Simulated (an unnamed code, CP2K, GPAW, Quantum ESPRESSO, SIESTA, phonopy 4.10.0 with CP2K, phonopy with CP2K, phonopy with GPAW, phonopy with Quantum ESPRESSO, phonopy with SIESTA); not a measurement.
# ScB (Pm-3m): zone-centre modes from displaced atoms, part 2 of 2

Aim: the zone-centre modes of ScB (Pm-3m) from the forces on displaced atoms, in more than one program.

Quantum ESPRESSO 7.5; DFT LDA, scalar-relativistic, plane waves, JTH PAW pseudopotentials (first level; the others are named where they enter).

So far, highest optical zone-centre mode (no LO-TO term) (cm⁻¹): step 5 (force constants by phonopy, Quantum ESPRESSO LDA (own cell)) 361; step 8 (force constants by phonopy, GPAW LDA (own cell)) 361; step 11 (from forces to phonons, SIESTA LDA DZP) 350.

The structure was built from a prototype and need not be the compound's stable phase.

### 14. Displaced cells, CP2K GFN1-xTB

Extended tight binding keeps a minimal basis and fitted matrix elements, to save cost against DFT; its parameters were fitted to molecules.

This step: GFN1-xTB tight binding, periodic (CP2K 2026.2).

Input file forces.py:

```python
import os
import numpy as np
from ase.io import read, write
from ase.calculators.cp2k import CP2K
from glob import glob

INP = '''&FORCE_EVAL
 &DFT
  &QS
   METHOD xTB
   EPS_DEFAULT 1E-12
   &XTB
    GFN_TYPE 1
    DO_EWALD T
    CHECK_ATOMIC_CHARGES F
   &END
  &END
  &POISSON
   &EWALD
    EWALD_TYPE SPME
    ALPHA 1.0
    GMAX 75
   &END
  &END
  &KPOINTS
   SCHEME MONKHORST-PACK 14 14 14
   GAMMA_CENTERED T
  &END
  &SCF
   EPS_SCF 1E-6
   SCF_GUESS ATOMIC
   ADDED_MOS 8
   &DIAGONALIZATION
   &END
   &MIXING
    METHOD BROYDEN_MIXING
    ALPHA 0.2
    NBUFFER 10
   &END
   &SMEAR
    METHOD FERMI_DIRAC
    ELECTRONIC_TEMPERATURE 1160
   &END
  &END
 &END
&END'''

def calculator(label):
    return CP2K(command='mpirun -n 4 cp2k.psmp -s', label=label, xc=None, basis_set=None, basis_set_file=None, potential_file=None,
                pseudo_potential=None, cutoff=None, max_scf=200, poisson_solver=None, stress_tensor=False, print_level='MEDIUM', inp=INP)

forces = []
for name in sorted(glob('POSCAR-*')):
    atoms = read(name, format='vasp')
    atoms.calc = calculator(name.replace('POSCAR', 'disp'))
    forces.append(atoms.get_forces())
    print(name, 'energy', round(atoms.get_potential_energy(), 6), 'eV  largest force', round(float(abs(forces[-1]).max()), 5), 'eV/A', flush=True)
    atoms.calc.close()
np.save('forces.npy', np.array(forces))
```

Input file POSCAR:

```
Sc B 
 1.0000000000000000
     2.9042186999999990    0.0000000000000000    0.0000000000000000
     0.0000000000000000    2.9042186999999990    0.0000000000000000
     0.0000000000000000    0.0000000000000000    2.9042186999999990
 Sc  B  
   1   1
Direct
  0.5000000000000000  0.5000000000000000  0.5000000000000000
  0.0000000000000000  0.0000000000000000  0.0000000000000000
```

Input file displace.py:

```python
import phonopy
from phonopy.interface.calculator import read_crystal_structure, write_supercells_with_displacements

cell, info = read_crystal_structure('POSCAR', interface_mode='vasp')
ph = phonopy.Phonopy(cell, supercell_matrix=[1, 1, 1], primitive_matrix='P')
ph.generate_displacements(distance=0.03)
write_supercells_with_displacements('vasp', ph.supercell, ph.supercells_with_displacements)
ph.save('phonopy_disp.yaml')
print(len(ph.supercells_with_displacements), 'displaced supercells of', len(ph.supercell), 'atoms')
```

On the command line:

```console
$ python displace.py
$ python forces.py
```

Numbers from this step:

```yaml
net_force_left_over_by_displaced_cell: 0, 0 eV/Å
```

The largest force component is 0.049 eV/Å.

### 15. From forces to phonons, CP2K GFN1-xTB

Input file phonons.py:

```python
import numpy as np
import phonopy

ph = phonopy.load('phonopy_disp.yaml', produce_fc=False, is_nac=False)
f = np.load('forces.npy')
ph.forces = f - f.mean(axis=1, keepdims=True)
ph.produce_force_constants()
ph.symmetrize_force_constants()
ph.run_qpoints([[0, 0, 0]])
print('THz', np.round(ph.qpoints.frequencies[0], 3))
ph.set_irreps([0, 0, 0], degeneracy_tolerance=0.05)
ph.show_irreps()
```

On the command line:

```console
$ python phonons.py
```

Worked out from the results:

* highest optical zone-centre mode (no LO-TO term): 224.9 cm⁻¹
* lowest optical zone-centre mode: 224.9 cm⁻¹

No LO-TO term; unit eigenvectors of the mass-weighted matrix. The modes at Γ (shares of kinetic energy by element, %):

```
mode  frequency (cm⁻¹)  symmetry  Sc %  B %
   1               0.0       T1u    81   19
   2               0.0       T1u    81   19
   3               0.0       T1u    81   19
   4             224.9       T1u    19   81
   5             224.9       T1u    19   81
   6             224.9       T1u    19   81
```

The highest optical mode goes from 361 cm⁻¹ in the first level to 225 cm⁻¹ in the same cell, which was relaxed with LDA and not with GFN1-xTB.

### 16. Side by side: Quantum ESPRESSO LDA JTH PAW 40 (own cell) and CP2K GFN1-xTB

Numbers from this step:

| Quantity | Value |
| --- | --- |
| root-mean-square difference | 136.4 cm⁻¹ |
| largest difference | 136.4 cm⁻¹ |

Optical modes, paired by symmetry label. Frequencies side by side, by row:

```
q (reciprocal lattice)  mode  Quantum ESPRESSO LDA JTH PAW 40 (own cell) (cm⁻¹)  CP2K GFN1-xTB (cm⁻¹)
                 0 0 0     4                                              361.2                 224.9
                 0 0 0     5                                              361.2                 224.9
                 0 0 0     6                                              361.2                 224.9
```

The largest difference on the solved modes is 136.4 cm⁻¹, 38 % of the first level's highest frequency, on a mode that goes from 361 to 225 cm⁻¹.

### 17. All levels side by side

Results are set side by side.

Optical modes at the zone centre, no LO-TO term. Levels:

```
                                     level  volume (Å³/atom)  highest (cm⁻¹)  median (cm⁻¹)  lowest optical (cm⁻¹)  imaginary modes
Quantum ESPRESSO LDA JTH PAW 40 (own cell)             12.25           361.2          361.2                  361.2                0
                   GPAW LDA 650 (own cell)             12.22           361.1          361.1                  361.1                0
                            SIESTA LDA DZP             12.25           350.1          350.1                  350.1                0
                             CP2K GFN1-xTB             12.25           224.9          224.9                  224.9                0
```

The highest mode spans 224.9 to 361.2 cm⁻¹ over the rows.

### 18. Results

| Quantity | Value |
| --- | --- |
| space group after relaxation | Pm-3m |
| highest and lowest optical mode, Quantum ESPRESSO LDA JTH PAW 40 (own cell) | 361 and 361 cm⁻¹ |
| highest and lowest optical mode, GPAW LDA 650 (own cell) | 361 and 361 cm⁻¹ |
| highest and lowest optical mode, SIESTA LDA DZP | 350 and 350 cm⁻¹ |
| highest and lowest optical mode, CP2K GFN1-xTB | 225 and 225 cm⁻¹ |
| highest optical zone-centre mode (no LO-TO term) (first level) | 361.2 cm⁻¹ |

**Reading.** With Quantum ESPRESSO LDA the optical modes of ScB at the zone centre lie at 361 cm⁻¹, so it is stable at Γ. In the first level's cell, SIESTA LDA DZP misses Quantum ESPRESSO LDA JTH PAW 40 by 3.1 %, and CP2K GFN1-xTB, the farthest, misses it by 38 % of its highest frequency (root mean square). Each in its own relaxed cell, GPAW LDA 650 misses Quantum ESPRESSO LDA JTH PAW 40 by 0.047 % of its highest frequency (root mean square). Of the further levels GPAW LDA 650 (own cell) and SIESTA LDA DZP stand closest, 3.0 % apart by the same measure. Where modes are paired by rank, a crossing of modes can hide larger changes than these shares show. No phonons were obtained from GPAW LDA dzp. No row of the table has an imaginary mode at the zone centre; other wavevectors were not solved. Fitted and semiempirical models are trusted only near the systems that they were fitted to. These are harmonic frequencies at zero temperature: anharmonic shifts and linewidths and thermal expansion are left out. In a metal the frequencies hang on the k mesh and the smearing, most of all near Kohn anomalies. The unnamed code's run uses PAW files made for PBE under another functional. The structure is a hypothetical one, built on a prototype. The electrons are smeared by 0.0999611 and 0.1 eV in the forces, which acts like an electron temperature; in a metal or semimetal, modes can move by several per cent with it and with the k mesh.

[Host names and launcher messages were left out of these logs when they were recorded.]

[Logs are printed without paths, hosts, clocks, repeated set-up lines and the standing remarks that a program may print on its own settings, such as how far it seeks lower states.]

[Hosts, paths, dates, database ids (printed as entryN), source tags and the programs' standing remarks are cut or masked in the printed files.]
